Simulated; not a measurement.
# Stack of Nb2NOF MXene under TaGe2N4, shifted by two thirds of the diagonal in a perpendicular field

Aim: how the stack of Nb2NOF MXene under TaGe2N4, shifted by two thirds of the diagonal screens a field along its normal, and what the field does to its bands. A positive field points along +c.

Calculated with an electronic-structure code; plane-wave DFT, r2SCAN-D4, built-in PAW.

### 1. The starting structure

The cell holds 12 atoms: 1 F, 2 Nb, 5 N, 1 O, 2 Ge and 1 Ta. Cell: a = 3.050 Å, b = 3.050 Å, c = 61.581 Å, α = 90.0°, β = 90.0°, γ = 120.0°. Regions: layer 1: Nb2NOF MXene, 5 atoms (1 F, 2 Nb, 1 N and 1 O); layer 2: TaGe2N4, 7 atoms (4 N, 2 Ge and 1 Ta). Vacuum lies along c.

Coordinates:

```xyz
12
Lattice="3.0495 0.0000 0.0000 -1.5248 2.6410 0.0000 0.0000 0.0000 61.5807" Properties=species:S:1:pos:R:3
F     0.0000    1.7607   23.1500
Nb    1.5248    0.8803   24.1629
N     0.0000    0.0000   25.3778
Nb    0.0000    1.7607   26.5927
O     1.5248    0.8803   27.7769
N     1.5248    0.8803   30.8269
Ge    0.0000    0.0000   31.4146
N     0.0000    0.0000   33.2546
Ta    1.5248    0.8803   34.6288
N     0.0000    0.0000   36.0029
Ge    0.0000    0.0000   37.8429
N     1.5248    0.8803   38.4307
```

### 2. Relaxing the slab

The starting cell is a guess, so the in-plane lattice and the atoms are relaxed first, with the slab cut off from its images along the normal.

File input.yaml:

```yaml
crystal:
  lattice:
    - [3.049538, 0.0, 0.0]
    - [-1.524769, 2.6409773778, 0.0]
    - [0.0, 0.0, 61.5806829089]
  atoms:
    - { symbol: F, position: [0.3333333333, 0.6666666667, 0.3759295757] }
    - { symbol: Nb, position: [0.6666666667, 0.3333333333, 0.3923772202] }
    - { symbol: "N", position: [0.0, 0.0, 0.4121061563] }
    - { symbol: Nb, position: [0.3333333333, 0.6666666667, 0.4318350924] }
    - { symbol: O, position: [0.6666666667, 0.3333333333, 0.4510646689] }
    - { symbol: "N", position: [0.6666666667, 0.3333333333, 0.5005931875] }
    - { symbol: Ge, position: [0.0, 0.0, 0.510137806] }
    - { symbol: "N", position: [0.0, 0.0, 0.5400173058] }
    - { symbol: Ta, position: [0.6666666667, 0.3333333333, 0.5623318058], spin: 1.0 }
    - { symbol: "N", position: [0.0, 0.0, 0.584646306] }
    - { symbol: Ge, position: [0.0, 0.0, 0.6145258057] }
    - { symbol: "N", position: [0.6666666667, 0.3333333333, 0.6240704243] }
  periodic: [true, true, false]
magnetization:
  spin_polarized: true
kpoints:
  mp_grid: { grid: [12, 12, 1] }
hamiltonian:
  xc: r2scan
  dispersion: d4
scf:
  occupations: { method: fermi_dirac, width: 0.05 }
  convergence: { dr2_threshold: 1.0e-09 }
relax:
  f_tol: 0.004
  max_steps: 90
  cell: {}
output:
  write_potential: true
  write_density: true
  volumetric_format: npy
```

Started as:

```sh
$ dft run input.yaml --threads 4 --pin off --max-ram 12288MiB --backend cpu --events-out ev --progress --plain --runs-dir out
```

Numbers of over 12 decimals in the logs are rounded to 6 here.

The program printed:

```text
Warning: relax.cell: scf.convergence.dr2_threshold = 1e-9 eV is looser than the 1.87760244905e-10 eV advised for a relaxation that steers and ends on the stress (1e-10 eV for each atom of the cell: 12, times the square of relax.cell.stress_2d_tol = 0.05 N/m over 25.3 Å (the atoms' height at the walk's start and 5 Å past either face), 1.978e-2 GPa, over a crystal's default 0.05). What an SCF threshold leaves in a stress goes as its square root, and in the free energy as the threshold itself, and one threshold admits the most on a small cell: [figures from the program's tests cut] Set scf.convergence.dr2_threshold to 1.87760244905e-10 eV or tighter. [rest of the remark cut]
Engine: dft, aarch64-unknown-linux-gnu
Pseudopotentials: kind: paw
Pseudopotential: F, paw, valence charge 7, recommended cutoff 500 eV (meta_gga), F.paw
Pseudopotential: Nb, paw, valence charge 13, recommended cutoff 500 eV (meta_gga), Nb.paw
Pseudopotential: N, paw, valence charge 5, recommended cutoff 500 eV (meta_gga), N.paw
Pseudopotential: O, paw, valence charge 6, recommended cutoff 500 eV (meta_gga), O.paw
Pseudopotential: Ge, paw, valence charge 14, recommended cutoff 500 eV (meta_gga), Ge.paw
Pseudopotential: Ta, paw, valence charge 13, recommended cutoff 500 eV (meta_gga), Ta.paw
Functional definition: r2SCAN
  parameter k0 = 0.174
  parameter k1 = 0.065
  parameter a1 = 4.9479
  exchange = r2scan_x(k0 = k0, k1 = k1, a1 = a1)
  correlation = r2scan_c
Crystal: 12 atoms, lattice volume = 495.956 Å³
Basis set: ecut = 500 eV, 12753 PW (Γ), exchange–correlation on 96×96×1800 points (64 copies of the dense FFT grid, shifted against one another)
Bands: 65, of which v1, the nominal top of the filled ones, is band 53 counted from 1 (52 counted from 0)
Symmetry: 6 space group operations
Space group: P3m1 (ITA 156), of the structure as read, at distance tolerance 7.9e-5 Å
Magnetic group: BNS 156.49 (UNI 1279), of the structure as read, at distance tolerance 7.9e-5 Å
k-points: 19 of 144 (time reversal used)
Non-local potential: F, projectors of the file, l = 0: 2, l = 1: 2, l = 2: 1
Non-local potential: Nb, projectors of the file, l = 0: 3, l = 1: 2, l = 2: 2, l = 3: 1
Non-local potential: N, projectors of the file, l = 0: 2, l = 1: 2, l = 2: 1
Non-local potential: O, projectors of the file, l = 0: 2, l = 1: 2, l = 2: 1
Non-local potential: Ge, projectors of the file, l = 0: 2, l = 1: 2, l = 2: 3, l = 3: 1
Non-local potential: Ta, projectors of the file, l = 0: 3, l = 1: 2, l = 2: 2, l = 3: 1
PAW form: soft (Blöchl's): semilocal exchange-correlation on the pseudo side does not see the compensation charge
PAW frozen core: F, regenerated for the run's functional (the file was generated under x = pbe(κ = 0.804, μ = 0.219515), c = pbe(β = 0.066725))
PAW frozen core: Nb, regenerated for the run's functional (the file was generated under x = pbe(κ = 0.804, μ = 0.219515), c = pbe(β = 0.066725))
PAW frozen core: N, regenerated for the run's functional (the file was generated under x = pbe(κ = 0.804, μ = 0.219515), c = pbe(β = 0.066725))
PAW frozen core: O, regenerated for the run's functional (the file was generated under x = pbe(κ = 0.804, μ = 0.219515), c = pbe(β = 0.066725))
PAW frozen core: Ge, regenerated for the run's functional (the file was generated under x = pbe(κ = 0.804, μ = 0.219515), c = pbe(β = 0.066725))
PAW frozen core: Ta, regenerated for the run's functional (the file was generated under x = pbe(κ = 0.804, μ = 0.219515), c = pbe(β = 0.066725))
PAW one-centre angular grid: F, 302 points (default); XC on 160 Gauss nodes
PAW one-centre angular grid: Nb, 590 points (default); XC on 160 Gauss nodes
PAW one-centre angular grid: N, 302 points (default); XC on 160 Gauss nodes
PAW one-centre angular grid: O, 302 points (default); XC on 160 Gauss nodes
PAW one-centre angular grid: Ge, 590 points (default); XC on 160 Gauss nodes
PAW one-centre angular grid: Ta, 590 points (default); XC on 160 Gauss nodes
Starting moments: Σ|m| = 1 μB on 1 of 12 sites
Initial wavefunctions: pseudopotential atomic-orbital guess
Functional: x = r2scan, c = r2scan; τ floored in thin density (d = 2e-4 eV/Å³)
SCF iter   1: F=—  HF=-31001.209321 eV  |F-HF|=—  |Δ(HF+E_count)|=         —  Δρ=4.72e-2 (↑4.65e-2 ↓4.72e-2)  dr2=1.73e2  dr2_τ=1.19e0  dr2_m=1.24e-1  M=0.000 μB ∫|m|=0.291 μB  β_m=0.30  ethr=3.10e-3  ⟨swp⟩=11.1  Hψ=15512  notcnv=0  defer=17
Mixer restart at iter 1: flushing history
preconditioner: auto → Resta (q_TF=auto, 2.106 Å⁻¹)  ε∞=1.8  [insulator: Δε(μ)=0.112 eV  Ē_g=16.882 eV  σ=0.050 eV  W_gap=0.50  n_scr=40 (ndim 8)  ℏωp=14.8 eV  f_vac=0.700  D(μ)=1.31/eV (n_scr^D=12)  ε∞_Penn≈1.8  vacuum switching on, ρ_ref=2.1e-2 e/Å³]
spin=Collinear: Resta preconditioning applied to the charge; magnetization (m = ρ↑ − ρ↓) channel mixes plain (no charge-response kernel on spin).
SCF iter   2: F=—  HF=-31700.372727 eV  |F-HF|=—  |Δ(HF+E_count)|=    6.99e2  Δρ=3.38e-1 (↑3.38e-1 ↓3.37e-1)  dr2=2.13e5  dr2_τ=1.44e1  dr2_m=8.78e-2  M=0.040 μB ∫|m|=0.081 μB  β_m=0.30  ethr=3.10e-3  ⟨swp⟩=43.3  Hψ=78956  notcnv=4  defer=245  κ⁻¹=1.0e0(r=1)
preconditioner: auto → LDOS  [metal: Δε(μ)=0.012 eV  Ē_g=14.009 eV  σ=0.050 eV  W_gap=0.06  n_scr=40 (ndim 8)  ℏωp=15.2 eV  f_vac=0.702  D(μ)=6.00/eV (n_scr^D=28)]
spin=Collinear: LDOS preconditioning applied to the charge; magnetization (m = ρ↑ − ρ↓) channel mixes plain (no charge-response kernel on spin).
SCF iter   3: F=—  HF=-30990.972697 eV  |F-HF|=—  |Δ(HF+E_count)|=    7.09e2  Δρ=2.78e-2 (↑2.78e-2 ↓2.77e-2)  dr2=3.04e1  dr2_τ=2.20e-1  dr2_m=1.91e-2  M=0.694 μB ∫|m|=0.749 μB  β_m=1.00  ethr=3.10e-3  ⟨swp⟩=22.2  Hψ=36056  notcnv=0  defer=253  κ⁻¹=7.6e-5(r=2)
SCF iter   4: F=—  HF=-30988.577295 eV  |F-HF|=—  |Δ(HF+E_count)|=    2.40e0  Δρ=1.91e-2 (↑1.89e-2 ↓1.91e-2)  dr2=1.51e1  dr2_τ=4.51e-2  dr2_m=7.31e-3  M=0.727 μB ∫|m|=0.752 μB  β_m=0.30  ethr=3.10e-3  ⟨swp⟩=12.2  Hψ=10068  notcnv=0  defer=176  κ⁻¹=9.6e-6(r=3)
SCF iter   5: F=—  HF=-30986.988787 eV  |F-HF|=—  |Δ(HF+E_count)|=    1.59e0  Δρ=8.90e-3 (↑8.50e-3 ↓8.90e-3)  dr2=2.55e0  dr2_τ=1.93e-2  dr2_m=2.91e-2  M=0.892 μB ∫|m|=0.904 μB  β_m=0.52  ethr=3.10e-3  ⟨swp⟩=9.8  Hψ=8907  notcnv=0  defer=160  κ⁻¹=8.7e-7(r=4)
SCF iter   6: F=—  HF=-30986.846670 eV  |F-HF|=—  |Δ(HF+E_count)|=   1.42e-1  Δρ=5.59e-3 (↑5.59e-3 ↓5.57e-3)  dr2=3.15e0  dr2_τ=4.07e-3  dr2_m=6.22e-3  M=0.853 μB ∫|m|=0.868 μB  β_m=1.00  ethr=2.43e-3  ⟨swp⟩=5.6  Hψ=4726  notcnv=0  defer=181  κ⁻¹=7.4e-7(r=5)
[...]
SCF iter   2: F=—  HF=-30988.445226 eV  |F-HF|=—  |Δ(HF+E_count)|=   1.05e-4  Δρ=2.62e-5 (↑2.62e-5 ↓2.61e-5)  dr2=3.09e-6  dr2_τ=1.20e-5  dr2_m=1.06e-8  M=0.960 μB ∫|m|=0.990 μB  β_m=1.00  ethr=1.56e-8  ⟨swp⟩=4.1  Hψ=6816  notcnv=0  κ⁻¹=1.0e0(r=1)
SCF iter   3: F=—  HF=-30988.445379 eV  |F-HF|=—  |Δ(HF+E_count)|=   1.53e-4  Δρ=2.08e-5 (↑2.08e-5 ↓2.08e-5)  dr2=1.47e-6  dr2_τ=5.59e-6  dr2_m=1.57e-9  M=0.960 μB ∫|m|=0.990 μB  β_m=1.00  ethr=2.94e-9  ⟨swp⟩=3.2  Hψ=4993  notcnv=0  κ⁻¹=7.4e-3(r=2)
SCF iter   4: F=—  HF=-30988.445643 eV  |F-HF|=—  |Δ(HF+E_count)|=   2.64e-4  Δρ=9.92e-6 (↑9.92e-6 ↓9.92e-6)  dr2=2.21e-7  dr2_τ=4.22e-7  dr2_m=1.29e-11  M=0.960 μB ∫|m|=0.990 μB  β_m=1.00  ethr=1.40e-9  ⟨swp⟩=3.8  Hψ=5961  notcnv=0  κ⁻¹=1.7e-3(r=3)
SCF iter   5: F=—  HF=-30988.445734 eV  |F-HF|=—  |Δ(HF+E_count)|=   9.07e-5  Δρ=4.71e-6 (↑4.71e-6 ↓4.70e-6)  dr2=5.42e-8  dr2_τ=4.65e-8  dr2_m=2.44e-11  M=0.960 μB ∫|m|=0.990 μB  β_m=1.00  ethr=2.10e-10  ⟨swp⟩=4.4  Hψ=6835  notcnv=0  κ⁻¹=6.9e-4(r=4)
SCF iter   6: F=—  HF=-30988.445772 eV  |F-HF|=—  |Δ(HF+E_count)|=   3.78e-5  Δρ=1.82e-6 (↑1.81e-6 ↓1.82e-6)  dr2=1.37e-8  dr2_τ=5.76e-9  dr2_m=9.20e-12  M=0.960 μB ∫|m|=0.990 μB  β_m=1.00  ethr=5.16e-11  ⟨swp⟩=4.5  Hψ=7074  notcnv=0  κ⁻¹=1.8e-4(r=5)
SCF iter   7: F=—  HF=-30988.445783 eV  |F-HF|=—  |Δ(HF+E_count)|=   1.13e-5  Δρ=3.94e-7 (↑3.94e-7 ↓3.91e-7)  dr2=2.19e-9  dr2_τ=2.31e-10  dr2_m=1.06e-12  M=0.960 μB ∫|m|=0.990 μB  β_m=1.00  ethr=1.31e-11  ⟨swp⟩=4.6  Hψ=6592  notcnv=0  κ⁻¹=1.7e-5(r=6)
SCF iter   8: F=-30988.445784 eV  HF=-30988.445784 eV  |F-HF|=2.72e-8  |Δ(HF+E_count)|=   7.64e-7  Δρ=1.10e-7 (↑1.10e-7 ↓1.07e-7)  dr2=1.49e-10  dr2_τ=1.08e-11  dr2_m=3.35e-13  M=0.960 μB ∫|m|=0.990 μB  ethr=1.00e-12  ⟨swp⟩=16.7  Hψ=23620  notcnv=0
SCF 9 converged in 8 iterations: F = -30988.445784 eV  dr2 = 1.49e-10
relax step   9: F+E_penalty+E_count = -30988.44578377 eV  Δ(F+E_penalty+E_count) = -1.825e-3 eV  max|allowed force component| = 5.090e-4 eV/Å  Δτ_max = 0.0000 Å  P = -0.006 N/m  Ω = 506.806 Å³  fix = [c, alpha, beta]  reactions: c -0.000 N/m  stress off target by 5.73e-3 N/m on what of the cell is left free  SCF on the basis re-selected at this cell (its energy is not comparable with the rows above)  (8 SCF iters)
basis re-selected at this cell: Δ(F+E_penalty+E_count) = -1.825e-3 eV, ΔP = -0.005 N/m vs the last step (what re-selecting the basis moved, of the pressure what is left beyond the Pulay correction that the steps carried, after the strain that the cell walked since its last selection, with what the two solves' SCF thresholds leave and, on support functions, any second-order correction that the steps lacked; it is no m [...]
WARN: The output density's exchange-correlation potential varies sharply where the density is thin. Do not read a vacuum level from v_tot or v_xc, or from such a field of the output density. On a cell that repeats whose density bears no net charge and no dipole along the vacuum's axis use v_es (v_loc + v_h of the components); under efield.dipole_correction with no amplitude use v_es + v_field, which holds any externa [...]
SCF converged after 8 iterations
Stability not checked: this state was not tested for a lower state beside it, because the mixer in use, unlike msr1, does not test its closes by its own steps (another_mixer; see scf.mixing.algorithm and scf.lower_state_search)
Magnetization: 0.9595 μB (52.9798 up, 52.0202 down)
Absolute magnetization: 0.9897 μB (∫|ρ↑−ρ↓|, with the PAW one-centre terms)
Spin contamination: 0.0360 ħ² per cell (⟨S²⟩ above its minimum at these occupations)
Per-site moments (μB) at R_I (Å): [(4.347088476270472e-6, 0.936442), (4.28189779745438e-5, 0.858661), (1.400801466964323e-5, 0.858661), (-5.150469264598987e-6, 0.855099), (6.870291836103362e-5, 0.855099), (0.013761, 0.769309), (0.00506978, 0.769082), (0.00807, 0.769082), (0.345942, 0.888483), (0.00722833, 0.768146), (0.00498763, 0.768146), (0.013449, 0.770289)]
Free energy (F): -30988.445784 eV
Harris-Foulkes:  -30988.445784 eV  (|F-HF|=2.72e-8)
Internal energy: -30988.430505 eV  (E = F + TS)
E sigma→0 (E₀):  -30988.438144 eV
Entropy (-TS):   -0.015279 eV (-1.273 meV/atom)
Fermi energy:    -4.801078 eV
--- Per-component energies (eV) ---
  E_band       = -2564.857124
  E_kinetic    = 2427.414285
  E_local      = -1165529.289908  (includes V_loc(G=0)·N_el)
  E_nonlocal   = 1447.083067
  E_hartree    = 580843.583697
  E_xc         = -1135.762202
  E_vxc        = -1479.618903  (∫ρ·V_xc dr)
  E_paw        = -19687.012597  (= ΣΔE_a)
  E_vpaw       = -1205.730483  (= ΣTr[D̂ρ^β])
  E_aug_tail   = 0.002246  (compensation charges beyond the density's cutoff)
  E_vtau       = 88.114544  (kinetic-family band-sum trace: ∫τ·v_τ [+ j·A + Jᵃ·Aᵃ] dr)
  E_ewald      = 570650.123801
  E_disp       = -1.049064  (pairwise vdW)
  E_core_change = -3.523829  (= ΣΔE_core)
  E_smearing   = -0.015279  (= −TS)
  E_closure    = -0.000000  (closes the sum)
  Σ components = -30988.445784   (vs F -30988.445784, Δ=0.00e0)
--- Forces (eV/Å), atoms counted from 1 ---
  atom   1  F      0.00000000    -0.00000000     0.00034033
  atom   2  Nb    -0.00000000     0.00000000    -0.00027775
  atom   3  N     -0.00000000    -0.00000000    -0.00004366
  atom   4  Nb     0.00000000     0.00000000     0.00009559
  atom   5  O      0.00000000     0.00000000    -0.00004718
  atom   6  N      0.00000000     0.00000000     0.00030365
  atom   7  Ge    -0.00000000    -0.00000000    -0.00050489
  atom   8  N      0.00000000     0.00000000     0.00045280
  atom   9  Ta     0.00000000     0.00000000    -0.00020201
  atom  10  N      0.00000000     0.00000000     0.00023874
  atom  11  Ge    -0.00000000    -0.00000000    -0.00045943
  atom  12  N      0.00000000     0.00000000     0.00015345
  max |Σ_I F_I| component: 4.96e-5 eV/Å
--- 2D stress c σ (N/m, compression-positive) ---
       -0.005732       0.000000       0.000000
        0.000000      -0.005732      -0.000000
        0.000000      -0.000000      -0.000000
  P = ½ c Tr σ = -0.0057 N/m
--- Band table (eV; the first three rows and the last of 38) ---
  k-point 0 ↑: bands = [... 49 lower, -7.0817, -6.3981, -6.3981, -5.4254, -5.0080, -3.6967, -3.6967, -3.4825, ... 8 higher]
  k-point 1 ↑: bands = [... 49 lower, -6.9345, -6.5565, -6.2478, -5.4326, -4.8083, -3.8405, -3.5553, -3.1587, ... 8 higher]
  k-point 2 ↑: bands = [... 49 lower, -6.9905, -6.8917, -5.8177, -5.4320, -5.0431, -3.7839, -3.2532, -2.9674, ... 8 higher]
  k-point 18 ↓: bands = [... 49 lower, -6.8832, -5.7155, -5.5724, -5.0094, -4.1038, -3.2211, -2.9455, -2.3382, ... 8 higher]
  the weakly bound empty levels are not read free of the cell's end (no_gap_told)
--- Relaxed structure (8 steps of the walk, 8 accepted, 1 SCFs on fresh bases) ---
  F+E_penalty+E_count = -30988.44578377 eV   max|allowed force component| = 5.090e-4 eV/Å   (the final SCF, on the basis selected at the relaxed cell)
  cell:  # Å, volume = 506.8059 Å³
    - [3.082714, 0, 0]
    - [-1.541357, 2.669709, 0]
    - [0, 0, 61.5806829089]
  atoms:
    - { symbol: F, position: [0.333333, 0.666667, 0.372714] }
    - { symbol: Nb, position: [0.666667, 0.333333, 0.395598] }
    - { symbol: N, position: [-3.1632028485603426e-17, -1.2335811384544429e-17, 0.413128] }
    - { symbol: Nb, position: [0.333333, 0.666667, 0.432830] }
    - { symbol: O, position: [0.666667, 0.333333, 0.450088] }
    - { symbol: N, position: [0.666667, 0.333333, 0.503137] }
    - { symbol: Ge, position: [-2.933338585328795e-17, -1.2335811384544473e-17, 0.512185] }
    - { symbol: N, position: [-2.8443553596431086e-17, -1.2335811384544469e-17, 0.542462] }
    - { symbol: Ta, position: [0.666667, 0.333333, 0.562161] }
    - { symbol: N, position: [-4.009807150631296e-17, -1.2335811384544464e-17, 0.581892] }
    - { symbol: Ge, position: [-3.929087893051923e-17, -1.2335811384544466e-17, 0.612132] }
    - { symbol: N, position: [0.666667, 0.333333, 0.621308] }
```

Elapsed: 17 min, on 4 threads of Arm Neoverse V1, shared host; peak memory 2.8 GiB.

The steps of the relaxation:

```
step  energy less that of the first step (eV)  largest force component (eV/Å)  volume (Å³)
   1                                   0.0000                          7.2258       495.96
   2                                  -1.8718                          1.3217       507.22
   3                                  -1.9876                          0.6488       505.07
   4                                  -1.9999                          0.2640       506.68
   5                                  -2.0024                          0.0886       507.14
   6                                  -2.0029                          0.0529       506.73
   7                                  -2.0029                          0.0047       506.82
   8                                  -2.0029                          0.0005       506.81
  9*                                  -2.0047                          0.0005       506.81
```

Relaxation steps marked * repeat the geometry before them on a plane-wave basis chosen anew for their cell, so energy and pressure can jump there.

The run keeps the 6 symmetry operations that it works with, so distortions that break them were not tested.

```
cell as run  before  after  change
      a (Å)   3.050  3.083  +1.1 %
      b (Å)   3.050  3.083  +1.1 %
```

The atoms that moved most (Å, along periodic axes as changes of fractional coordinates times the final cell, across vacuum about the mean position):

```
atom     dx     dy      dz  length
 Nb2  0.000  0.000   0.198   0.198
  F1  0.000  0.000  -0.198   0.198
 N12  0.000  0.000  -0.170   0.170
 N10  0.000  0.000  -0.170   0.170
  N6  0.000  0.000   0.157   0.157
  N8  0.000  0.000   0.151   0.151
Ge11  0.000  0.000  -0.147   0.147
 Ge7  0.000  0.000   0.126   0.126
```

The relaxed structure:

```cif
data_structure
_symmetry_space_group_name_H-M 'P 1'
_symmetry_Int_Tables_number 1
_cell_length_a 3.0827
_cell_length_b 3.0827
_cell_length_c 61.5807
_cell_angle_alpha 90.000
_cell_angle_beta 90.000
_cell_angle_gamma 120.000
_cell_volume 506.81
loop_
_atom_site_label
_atom_site_type_symbol
_atom_site_fract_x
_atom_site_fract_y
_atom_site_fract_z
_atom_site_occupancy
F1 F 0.33333 0.66667 0.37271 1
Nb2 Nb 0.66667 0.33333 0.39560 1
N3 N 0.00000 0.00000 0.41313 1
Nb4 Nb 0.33333 0.66667 0.43283 1
O5 O 0.66667 0.33333 0.45009 1
N6 N 0.66667 0.33333 0.50314 1
Ge7 Ge 0.00000 0.00000 0.51219 1
N8 N 0.00000 0.00000 0.54246 1
Ta9 Ta 0.66667 0.33333 0.56216 1
N10 N 0.00000 0.00000 0.58189 1
Ge11 Ge 0.00000 0.00000 0.61213 1
N12 N 0.66667 0.33333 0.62131 1
```

This step gave:

```yaml
energy_at_zero_smearing: -30988.4381 eV
total_moment: 0.9595 μB
```

Site moment by atom:

```
atom  site moment (μB)
  F1             0.000
 Nb2             0.000
  N3             0.000
 Nb4             0.000
  O5             0.000
  N6             0.014
 Ge7             0.005
  N8             0.008
 Ta9             0.346
 N10             0.007
Ge11             0.005
 N12             0.013
```

The lattice constant a goes from 3.050 to 3.083 Å.

[end of part 1 of 3]

[Logs are printed without paths, hosts, clocks, repeated set-up lines and the standing remarks that a program may print on its own settings, such as how far it seeks lower states.]

[Hosts, paths, dates, database ids (printed as entryN), source tags and the programs' standing remarks are cut or masked in the printed files.]

[Maps of the electrostatic potential energy from the program leave out the sawtooth potential of an applied field or a dipole correction, so their vacuum need not be flat; planar profiles and work functions include it.]
